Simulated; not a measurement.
Records of electronic-structure calculations.

## 2H-VOS bilayer (like faces together) in a perpendicular field

The cell holds 6 atoms: 2 S, 2 V and 2 O. Cell: a = 2.949 Å, b = 2.949 Å, c = 25.720 Å, α = 90.0°, β = 90.0°, γ = 120.0°. Regions: layer 1: 2H-VOS, 3 atoms (1 S, 1 V and 1 O); layer 2: 2H-VOS, 3 atoms (1 S, 1 V and 1 O). Vacuum lies along c.

| Quantity | Value |
| --- | --- |
| method | plane-wave DFT, PBE+U-D3(BJ), built-in PAW (and 1 further level or step) |
| program | unnamed code |
| settings of one run | cutoff 420 eV, 18×18×1 k-mesh, smearing width 0.05 eV, collinear spin, 2 layers, stack 2H-VOS bilayer (like faces together), PAW set soft 2, Hubbard terms V d U_eff 2 eV, starting moments -0.14 0.82 0.02 -0.14 0.82 0.02 μB |
| cost | 9 runs, 7.5 min in all on 4 threads of Intel Xeon Platinum 8488C (Sapphire Rapids), shared host (the runs of this entry) |
| notes | The run is spin-polarised, with a total moment of 2.00 μB a cell (absolute 2.75). The program’s warnings: filled band counts differ across k points, stability check not made and xc potential rough in thin density. |
| gap without field | none |
| work function, upper face | 5.22 eV |
| equivalent conductor thickness, atoms held | 9.84 Å |

The induced dipole equals that of a perfect conductor 9.84 Å thick, while the outer atoms lie 7.72 Å apart. There is no gap over 0.03 eV, with or without the field.

[Hosts, paths, dates, database ids (printed as entryN), source tags and the programs' standing remarks are cut or masked in the printed files.]

[Maps of the electrostatic potential energy from the program leave out the sawtooth potential of an applied field or a dipole correction, so their vacuum need not be flat; planar profiles and work functions include it.]
